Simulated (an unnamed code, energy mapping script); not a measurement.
# CrTe in the zinc-blende structure: J from the energies of magnetic orders, part 2 of 3

Aim: the exchange couplings of CrTe in the zinc-blende structure from the energies of a few collinear orders, and the ordering temperature that they give.

PBE with U = 3.5 eV on Cr d, ortho-atomic projectors; plane waves, U on orthogonalised atomic orbitals unless named otherwise, collinear spin, no spin–orbit coupling.

So far. Step 4 (Run 1 (parallel; cell A, 4 atoms)): The run ends ferromagnetic.

### 5. Order 2: compensated +−, cell A of 4 atoms

This order reverses 6 of the 12 neighbours at 4.51 Å, 6 of the 6 neighbours at 6.37 Å and 12 of the 24 neighbours at 7.81 Å, counted for an average magnetic atom.

input.yaml reads:

```yaml
crystal:
  lattice:
    - [0.0, -3.18706341, -3.18706341]
    - [-3.18706341, 0.0, -3.18706341]
    - [3.18706341, 3.18706341, -6.37412682]
  atoms:
    - { symbol: Cr, position: [0.5, 0.5, 0.5], spin: 3.0 }
    - { symbol: Cr, position: [0.0, 0.0, 0.0], spin: -3.0 }
    - { symbol: Te, position: [0.125, 0.125, 0.625] }
    - { symbol: Te, position: [0.625, 0.625, 0.125] }
magnetization:
  spin_polarized: true
kpoints:
  mp_grid: { grid: [9, 9, 9] }
hamiltonian:
  xc: pbe
  hubbard:
    sites:
      - { species: Cr, l: d, u_eff: 3.5 }
      - { site: 0, l: d, u_eff: 3.5, starting_ns: [{ spin: up, occupation_matrix: cr1_major }, { spin: down, occupation_matrix: cr1_minor }] }
      - { site: 1, l: d, u_eff: 3.5, starting_ns: [{ spin: up, occupation_matrix: cr1_minor }, { spin: down, occupation_matrix: cr1_major }] }
    projectors: ortho-atomic
    occupation_matrices:
      cr1_major:
        matrix:
          - [0.974, 0.0, 0.0, 0.0, 0.0]
          - [0.0, 0.895, 0.0, 0.0, 0.0]
          - [0.0, 0.0, 0.895, 0.0, 0.0]
          - [0.0, 0.0, 0.0, 0.974, 0.0]
          - [0.0, 0.0, 0.0, 0.0, 0.895]
      cr1_minor:
        matrix:
          - [0.023, 0.0, 0.0, 0.0, 0.0]
          - [0.0, 0.058, 0.0, 0.0, 0.0]
          - [0.0, 0.0, 0.058, 0.0, 0.0]
          - [0.0, 0.0, 0.0, 0.023, 0.0]
          - [0.0, 0.0, 0.0, 0.0, 0.058]
scf:
  occupations: { method: fermi_dirac, width: 0.05 }
output:
  eigenvalues: true
  write_density: true
  write_potential: true
  elf: true
  volumetric_format: npy
```

Launch:

```sh
> dft run input.yaml --threads 4 --pin off --max-ram 8192MiB --backend cpu --events-out ev --progress --plain --runs-dir out
```

Numbers of over 12 decimals in the logs are rounded to 6 here.

What it wrote:

```text
[...]
Crystal: 4 atoms, lattice volume = 129.489 Å³
Basis set: ecut = 420 eV, 2503 PW (Γ)
Bands: 40, of which v1, the nominal top of the filled ones, is band 30 counted from 1 (29 counted from 0)
Symmetry: 6 space group operations
[...]
k-points: 85 of 729 (time reversal used)
[...]
Starting moments: Σ|m| = 6 μB on 2 of 4 sites
Starting magnetic order: antiferromagnet; a translation exchanges its spin sublattices: spin-degenerate at every k-point
[...]
SCF iter   1: F=—  HF=-20711.674627 eV  |F-HF|=—  |Δ(HF+E_count)|=         —  Δρ=3.50e-2 (↑3.50e-2 ↓3.50e-2)  dr2=5.59e0  dr2_m=5.24e-1  M=0.000 μB ∫|m|=8.300 μB  β_m=1.00  ethr=3.10e-3  ⟨swp⟩=6.0  Hψ=13749  notcnv=0
[...]
SCF iter  10: F=—  HF=-20711.991186 eV  |F-HF|=—  |Δ(HF+E_count)|=   4.40e-3  Δρ=5.97e-5 (↑5.97e-5 ↓5.97e-5)  dr2=5.50e-6  dr2_m=1.99e-6  M=0.000 μB ∫|m|=9.476 μB  β_m=0.30  ethr=3.54e-7  ⟨swp⟩=2.0  Hψ=5358  notcnv=0  defer=164
[...]
spin-set hold released at iteration 10 (site moments contracting): the magnetisation degrees of freedom join the quasi-Newton model from the next iteration; the mixer history was flushed
SCF iter  11: F=—  HF=-20711.993367 eV  |F-HF|=—  |Δ(HF+E_count)|=   2.18e-3  Δρ=1.25e-4 (↑1.25e-4 ↓1.25e-4)  dr2=4.05e-5  dr2_m=7.62e-6  M=0.000 μB ∫|m|=9.479 μB  β_m=0.65  ethr=9.16e-9  ⟨swp⟩=2.3  Hψ=6012  notcnv=0  defer=164
[...]
SCF iter  17: F=-20711.995617 eV  HF=-20711.995617 eV  |F-HF|=1.08e-8  |Δ(HF+E_count)|=   2.08e-8  Δρ=1.10e-6 (↑1.10e-6 ↓1.10e-6)  dr2=1.40e-8  dr2_m=9.15e-11  M=0.000 μB ∫|m|=9.480 μB  ethr=1.67e-10  ⟨swp⟩=9.2  Hψ=9084  notcnv=0
SCF 1 converged in 17 iterations: F = -20711.995617 eV  dr2 = 1.40e-8
[...]
SCF converged after 17 iterations
Magnetization: 0.0000 μB (30.0000 up, 30.0000 down)
Absolute magnetization: 9.4879 μB (∫|ρ↑−ρ↓|, with the PAW one-centre terms)
[...]
Per-site moments (μB) at R_I (Å): [(3.929582, 1.138532), (-3.929582, 1.138532), (-0.196780, 1.138532), (0.196780, 1.138532)]
Free energy (F): -20711.995617 eV
[...]
Internal energy: -20711.962775 eV  (E = F + TS)
E sigma→0 (E₀):  -20711.979196 eV
Entropy (-TS):   -0.032841 eV (-8.210 meV/atom)
Fermi energy:    6.341249 eV
[...]
--- Specified on-site occupations, and those of the state reported ---
  electrons in the specified blocks: 9.7060 specified, 9.6774 found
[...]
--- Band table (eV; the first three rows and the last of 170) ---
  k-point 0 ↑: bands = [... 26 lower, 5.3975, 5.3975, 6.8698, 7.5434, 7.5434, 8.8393, 10.1435, 10.8307, ... 6 higher]
  k-point 1 ↑: bands = [... 26 lower, 5.3954, 5.3954, 6.7621, 7.5393, 7.5393, 8.9629, 10.1716, 10.8412, ... 6 higher]
  k-point 2 ↑: bands = [... 26 lower, 5.3900, 5.3900, 6.5226, 7.5292, 7.5292, 9.2385, 10.2599, 10.8675, ... 6 higher]
  k-point 84 ↓: bands = [... 26 lower, 4.3583, 4.9698, 5.3673, 5.6824, 5.8328, 9.9171, 10.2962, 10.7109, ... 6 higher]
Occupation matrices written to <dir>
```

It took 26 s on 4 threads of Intel Xeon at 2.70GHz, shared host; peak memory 0.93 GiB; 96 s of CPU time.

Spin moment in the sphere by atom:

```csv
atom,spin moment in the sphere (μB)
Cr1,3.93
Cr2,-3.93
Te3,-0.20
Te4,0.20
```

The run ends antiferromagnetic, 225.17 meV a magnetic atom above the parallel order of its cell (energies taken at zero occupation width, not the printed F).

Spin density in the ac plane at fractional y = 0.000, with atoms of Cr within 0.2 Å of it.

Ten even steps from '_' (-5.2 e/Å³) to '@' (0.0 e/Å³), each cell a mean:
```
::++%%@@@@@@@@@@@@@@@@@@%%++
####%%@@@@@@@@@@@@@@@@@@@@%%
@@@@@@@@@@@@@@@@@@@@@@@@@@@@
@@@@@@@@@@@@@@@@@@@@@@@@@@@@
@@@@@@@@@@@@@@@@@@@@@@@@@@@@
@@@@@@@@@@@@@@@@@@@@@@@@@@@@
@@@@@@@@@@@@@@@@@@@@@@@@@@@@
@@@@@@@@@@@@@@@@@@@@@@@@@@@@
@@@@@@@@@@@@@@@@@@@@@@@@@@@@
@@@@@@@@@@@@@@@@@@@@@@@@@@@@
@@@@@@@@@@@@@@@@@@@@@@@@@@@@
@@@@@@@@@@@@@@@@@@@@@@@@@@@@
@@@@@@@@@@@@@@@@@@@@@@@@@@@@
@@@@@@@@@@@@@@@@@@@@@@@@@@@@
@@@@@@@@@@@@@@@@@@@@@@@@@@@@
@@@@@@@@@@@@@@@@@@@@@@@@@@@@
@@@@@@@@@@@@@@@@@@@@@@@@@@@@
@@@@@@@@@@@@@@@@@@@@@@@@@@@@
@@@@@@@@@@@@@@@@@@@@@@@@@@@@
@@@@@@@@@@@@@@@@@@@@@@@@@@@@
@@@@@@@@@@@@@@@@@@@@@@@@@@@@
%%@@@@@@@@@@@@@@@@@@@@@@%%%%
++##@@@@@@@@@@@@@@@@@@@@##++
__++%%@@@@@@@@@@@@@@@@@@##::
```
Columns run along a (4.5 Å), rows up along c (7.8 Å). Atoms in or near the plane, at fractional coordinates: Cr at (0.00, 0.00).

ELF in the ac plane at fractional y = 0.000, with atoms of Cr within 0.2 Å of it. It is the smooth field of the valence electrons, not physical close to the nuclei.

Ten even steps from '_' (0.02) to '@' (0.93), each cell a mean:
```
@@%%++....--======--....++%%
****==......::::::::....::++
::::........................
::::----::..__________..::--
********++--..________::==**
**********++--..______--++##
++======++**++::____..--****
==--..::==++**==..__..--****
++--....--++**++::____--****
++==::::--++****--..__::++**
**++====++++****--..__..--**
**************++--..____::==
==++********++==::..____..::
..--========--::..__________
____....::....______________
____________________________
____________________________
______..........____________
......::--------::..........
....::--==++++==--::........
....::==++****++++--::....::
++::..--++******++--..::==++
%%**::::==********==..::**%%
@@%%==..::++****++==..::##@@
```
Columns run along a (4.5 Å), rows up along c (7.8 Å). Atoms in or near the plane, at fractional coordinates: Cr at (0.00, 0.00).

### 6. Order 3: parallel, cell B of 4 atoms

The parallel order again, as the reference for this cell.

This run holds the same structure in another cell (c 7.807 → 6.374 Å, α 73.2 → 90.0°, β 73.2 → 90.0°, γ 60.0 → 90.0°).

input.yaml reads:

```yaml
crystal:
  lattice:
    - [0.0, -3.18706341, -3.18706341]
    - [0.0, 3.18706341, -3.18706341]
    - [6.37412682, 0.0, 0.0]
  atoms:
    - { symbol: Cr, position: [0.5, 0.5, 0.5], spin: 3.0 }
    - { symbol: Cr, position: [0.0, 0.0, 0.0], spin: 3.0 }
    - { symbol: Te, position: [0.0, 0.5, 0.75] }
    - { symbol: Te, position: [0.5, 0.0, 0.25] }
magnetization:
  spin_polarized: true
kpoints:
  mp_grid: { grid: [8, 8, 6] }
hamiltonian:
  xc: pbe
  hubbard:
    sites:
      - { species: Cr, l: d, u_eff: 3.5 }
      - { site: 0, l: d, u_eff: 3.5, starting_ns: [{ spin: up, occupation_matrix: cr1_major }, { spin: down, occupation_matrix: cr1_minor }] }
      - { site: 1, l: d, u_eff: 3.5, starting_ns: [{ spin: up, occupation_matrix: cr1_major }, { spin: down, occupation_matrix: cr1_minor }] }
    projectors: ortho-atomic
    occupation_matrices:
      cr1_major:
        matrix:
          - [0.974, 0.0, 0.0, 0.0, 0.0]
          - [0.0, 0.895, 0.0, 0.0, 0.0]
          - [0.0, 0.0, 0.895, 0.0, 0.0]
          - [0.0, 0.0, 0.0, 0.974, 0.0]
          - [0.0, 0.0, 0.0, 0.0, 0.895]
      cr1_minor:
        matrix:
          - [0.023, 0.0, 0.0, 0.0, 0.0]
          - [0.0, 0.058, 0.0, 0.0, 0.0]
          - [0.0, 0.0, 0.058, 0.0, 0.0]
          - [0.0, 0.0, 0.0, 0.023, 0.0]
          - [0.0, 0.0, 0.0, 0.0, 0.058]
scf:
  occupations: { method: fermi_dirac, width: 0.05 }
output:
  eigenvalues: true
```

What it wrote:

```text
[...]
Crystal: 4 atoms, lattice volume = 129.489 Å³
Basis set: ecut = 420 eV, 2509 PW (Γ)
Bands: 40, of which v1, the nominal top of the filled ones, is band 30 counted from 1 (29 counted from 0)
Symmetry: 16 space group operations
[...]
k-points: 60 of 384 (time reversal used)
[...]
Starting moments: Σ|m| = 6 μB on 2 of 4 sites
[...]
k-point 0 ↑: bands = [... 26 lower, 4.2310, 4.2325, 4.3802, 4.5287, 4.7530, 5.6280, 5.6280, 8.1956, ... 6 higher]
  k-point 1 ↑: bands = [... 26 lower, 4.2136, 4.2422, 4.3225, 4.3701, 5.1229, 5.7983, 5.7983, 7.5944, ... 6 higher]
  k-point 2 ↑: bands = [... 26 lower, 4.1734, 4.1795, 4.2689, 4.3428, 5.7052, 6.2299, 6.2299, 6.9534, ... 6 higher]
  k-point 59 ↓: bands = [... 26 lower, 9.6828, 9.6828, 10.5271, 10.5271, 11.0238, 11.0238, 11.0997, 11.0997, ... 6 higher]
Occupation matrices written to <dir>
[key lines of the parts left out:]
SCF converged after 16 iterations
Magnetization: 8.0000 μB (34.0000 up, 26.0000 down)
Free energy (F): -20712.435583 eV
Fermi energy:    6.462503 eV
```

Run time: 32 s. Hardware: 4 threads; peak memory 0.81 GiB.

The run ends ferromagnetic. For each magnetic atom its energy differs from the parallel run of the first cell by 1.54 meV, an error that one common reference would have brought in.

### 7. Run 4 (compensated +−; cell B, 4 atoms)

This order reverses 8 of the 12 neighbours at 4.51 Å, 0 of the 6 neighbours at 6.37 Å and 16 of the 24 neighbours at 7.81 Å, counted for an average magnetic atom.

Changes to input.yaml since step 6:

```diff
@@ -7,3 +7,3 @@
     - { symbol: Cr, position: [0.5, 0.5, 0.5], spin: 3.0 }
-    - { symbol: Cr, position: [0.0, 0.0, 0.0], spin: 3.0 }
+    - { symbol: Cr, position: [0.0, 0.0, 0.0], spin: -3.0 }
     - { symbol: Te, position: [0.0, 0.5, 0.75] }
@@ -20,3 +20,3 @@
       - { site: 0, l: d, u_eff: 3.5, starting_ns: [{ spin: up, occupation_matrix: cr1_major }, { spin: down, occupation_matrix: cr1_minor }] }
-      - { site: 1, l: d, u_eff: 3.5, starting_ns: [{ spin: up, occupation_matrix: cr1_major }, { spin: down, occupation_matrix: cr1_minor }] }
+      - { site: 1, l: d, u_eff: 3.5, starting_ns: [{ spin: up, occupation_matrix: cr1_minor }, { spin: down, occupation_matrix: cr1_major }] }
     projectors: ortho-atomic
```

What it wrote:

```text
[...]
Crystal: 4 atoms, lattice volume = 129.489 Å³
Basis set: ecut = 420 eV, 2509 PW (Γ)
Bands: 40, of which v1, the nominal top of the filled ones, is band 30 counted from 1 (29 counted from 0)
Symmetry: 8 space group operations
[...]
k-points: 60 of 384 (time reversal used)
[...]
Starting moments: Σ|m| = 6 μB on 2 of 4 sites
[...]
k-point 0 ↑: bands = [... 26 lower, 4.7860, 4.7860, 6.6749, 7.0694, 7.0694, 8.8762, 9.7653, 10.0775, ... 6 higher]
  k-point 1 ↑: bands = [... 26 lower, 4.8335, 4.8335, 6.4981, 7.0223, 7.0223, 9.1842, 9.9406, 10.1330, ... 6 higher]
  k-point 2 ↑: bands = [... 26 lower, 4.9301, 4.9301, 6.2393, 6.9240, 6.9240, 9.7614, 10.2683, 10.4535, ... 6 higher]
  k-point 59 ↓: bands = [... 26 lower, 4.4439, 4.9351, 4.9351, 5.0545, 5.4981, 10.2692, 10.2692, 10.8988, ... 6 higher]
Occupation matrices written to <dir>
[key lines of the parts left out:]
SCF converged after 15 iterations
Magnetization: 0.0000 μB (30.0000 up, 30.0000 down)
Free energy (F): -20711.846531 eV
Fermi energy:    6.352652 eV
```

Wall time 29 s (4 threads); peak memory 0.83 GiB.

The run ends antiferromagnetic, 297.67 meV a magnetic atom above the parallel order of its cell (energies taken at zero occupation width, not the printed F).

### 8. Order 5: parallel, cell C of 6 atoms

A new cell needs its own zero of energy.

input.yaml reads:

```yaml
crystal:
  lattice:
    - [0.0, 3.18706341, 3.18706341]
    - [-3.18706341, 0.0, -3.18706341]
    - [-6.37412682, -6.37412682, 6.37412682]
  atoms:
    - { symbol: Cr, position: [0.0, 0.0, 0.0], spin: 3.0 }
    - { symbol: Cr, position: [0.333333333, 0.666666667, 0.666666667], spin: 3.0 }
    - { symbol: Cr, position: [0.666666667, 0.333333333, 0.333333333], spin: 3.0 }
    - { symbol: Te, position: [0.333333333, 0.666666667, 0.916666667] }
    - { symbol: Te, position: [0.666666667, 0.333333333, 0.583333333] }
    - { symbol: Te, position: [0.0, 0.0, 0.25] }
magnetization:
  spin_polarized: true
kpoints:
  mp_grid: { grid: [9, 9, 4] }
hamiltonian:
  xc: pbe
  hubbard:
    sites:
      - { species: Cr, l: d, u_eff: 3.5 }
      - { site: 0, l: d, u_eff: 3.5, starting_ns: [{ spin: up, occupation_matrix: cr1_major }, { spin: down, occupation_matrix: cr1_minor }] }
      - { site: 1, l: d, u_eff: 3.5, starting_ns: [{ spin: up, occupation_matrix: cr1_major }, { spin: down, occupation_matrix: cr1_minor }] }
      - { site: 2, l: d, u_eff: 3.5, starting_ns: [{ spin: up, occupation_matrix: cr1_major }, { spin: down, occupation_matrix: cr1_minor }] }
    projectors: ortho-atomic
    occupation_matrices:
      cr1_major:
        matrix:
          - [0.974, 0.0, 0.0, 0.0, 0.0]
          - [0.0, 0.895, 0.0, 0.0, 0.0]
          - [0.0, 0.0, 0.895, 0.0, 0.0]
          - [0.0, 0.0, 0.0, 0.974, 0.0]
          - [0.0, 0.0, 0.0, 0.0, 0.895]
      cr1_minor:
        matrix:
          - [0.023, 0.0, 0.0, 0.0, 0.0]
          - [0.0, 0.058, 0.0, 0.0, 0.0]
          - [0.0, 0.0, 0.058, 0.0, 0.0]
          - [0.0, 0.0, 0.0, 0.023, 0.0]
          - [0.0, 0.0, 0.0, 0.0, 0.058]
scf:
  occupations: { method: fermi_dirac, width: 0.05 }
output:
  eigenvalues: true
```

What it wrote:

```text
[...]
Crystal: 6 atoms, lattice volume = 194.233 Å³
Basis set: ecut = 420 eV, 3787 PW (Γ)
Bands: 60, of which v1, the nominal top of the filled ones, is band 45 counted from 1 (44 counted from 0)
Symmetry: 18 space group operations
[...]
k-points: 43 of 324 (time reversal used)
[...]
Starting moments: Σ|m| = 9 μB on 3 of 6 sites
[...]
k-point 0 ↑: bands = [... 41 lower, 4.2968, 4.2968, 4.2968, 4.2968, 5.3868, 5.3868, 7.3318, 7.3318, ... 11 higher]
  k-point 1 ↑: bands = [... 41 lower, 4.2469, 4.2469, 4.3549, 4.3549, 4.9659, 6.0184, 7.1337, 7.1337, ... 11 higher]
  k-point 2 ↑: bands = [... 41 lower, 4.2257, 4.2257, 4.3813, 4.3813, 4.8176, 6.7780, 6.7780, 7.0601, ... 11 higher]
  k-point 42 ↓: bands = [... 41 lower, 9.8477, 10.5295, 10.5295, 10.5295, 10.8405, 10.8405, 10.8405, 11.3125, ... 11 higher]
Occupation matrices written to <dir>
[key lines of the parts left out:]
SCF converged after 16 iterations
Magnetization: 12.0000 μB (51.0000 up, 39.0000 down)
Free energy (F): -31068.657042 eV
Fermi energy:    6.463694 eV
```

Wall time 45 s (4 threads); peak memory 1.1 GiB; 2.8 min of CPU time.

The run ends ferromagnetic. For each magnetic atom its energy differs from the parallel run of the first cell by -0.15 meV, an error that one common reference would have brought in.

### 9. Order 6: uncompensated ++−, cell C of 6 atoms

This order reverses 4 of the 12 neighbours at 4.51 Å, 4 of the 6 neighbours at 6.37 Å and 12 of the 24 neighbours at 7.81 Å, counted for an average magnetic atom.

Changes to input.yaml since step 8:

```diff
@@ -8,3 +8,3 @@
     - { symbol: Cr, position: [0.333333333, 0.666666667, 0.666666667], spin: 3.0 }
-    - { symbol: Cr, position: [0.666666667, 0.333333333, 0.333333333], spin: 3.0 }
+    - { symbol: Cr, position: [0.666666667, 0.333333333, 0.333333333], spin: -3.0 }
     - { symbol: Te, position: [0.333333333, 0.666666667, 0.916666667] }
@@ -23,3 +23,3 @@
       - { site: 1, l: d, u_eff: 3.5, starting_ns: [{ spin: up, occupation_matrix: cr1_major }, { spin: down, occupation_matrix: cr1_minor }] }
-      - { site: 2, l: d, u_eff: 3.5, starting_ns: [{ spin: up, occupation_matrix: cr1_major }, { spin: down, occupation_matrix: cr1_minor }] }
+      - { site: 2, l: d, u_eff: 3.5, starting_ns: [{ spin: up, occupation_matrix: cr1_minor }, { spin: down, occupation_matrix: cr1_major }] }
     projectors: ortho-atomic
```

What it wrote:

```text
[...]
Crystal: 6 atoms, lattice volume = 194.233 Å³
Basis set: ecut = 420 eV, 3787 PW (Γ)
Bands: 60, of which v1, the nominal top of the filled ones, is band 45 counted from 1 (44 counted from 0)
Symmetry: 6 space group operations
[...]
k-points: 43 of 324 (time reversal used)
[...]
Starting moments: Σ|m| = 9 μB on 3 of 6 sites
[...]
k-point 0 ↑: bands = [... 41 lower, 5.4440, 5.4457, 5.4457, 7.2535, 7.2535, 7.4220, 7.8225, 7.8225, ... 11 higher]
  k-point 1 ↑: bands = [... 41 lower, 5.4462, 5.4462, 5.5776, 7.1612, 7.2601, 7.2601, 7.8118, 7.8118, ... 11 higher]
  k-point 2 ↑: bands = [... 41 lower, 5.4467, 5.4467, 5.7365, 6.9151, 7.2671, 7.2671, 7.8009, 7.8009, ... 11 higher]
  k-point 42 ↓: bands = [... 41 lower, 5.4802, 5.6247, 5.7507, 9.8428, 10.0395, 10.2628, 10.5827, 10.6249, ... 11 higher]
Occupation matrices written to <dir>
[key lines of the parts left out:]
SCF converged after 18 iterations
Magnetization: 3.8927 μB (46.9464 up, 43.0536 down)
Free energy (F): -31068.239669 eV
Fermi energy:    6.410348 eV
```

Wall time 62 s (4 threads); peak memory 1.2 GiB; 3.6 min of CPU time.

The run ends ferrimagnetic, 142.06 meV a magnetic atom above the parallel order of its cell (energies taken at zero occupation width, not the printed F).

[end of part 2 of 3]

[Logs and program files are shortened in this print: banners, set-up blocks, solver, clock and traceback lines can be left out without a mark of their own.]

[Logs are printed without paths, hosts, clocks, repeated set-up lines and the standing remarks that a program may print on its own settings, such as how far it seeks lower states.]

[Hosts, paths, dates, database ids (printed as entryN), source tags and the programs' standing remarks are cut or masked in the printed files.]

[Where a cell is said to come from a database of computed structures, the database is the Materials Project.]
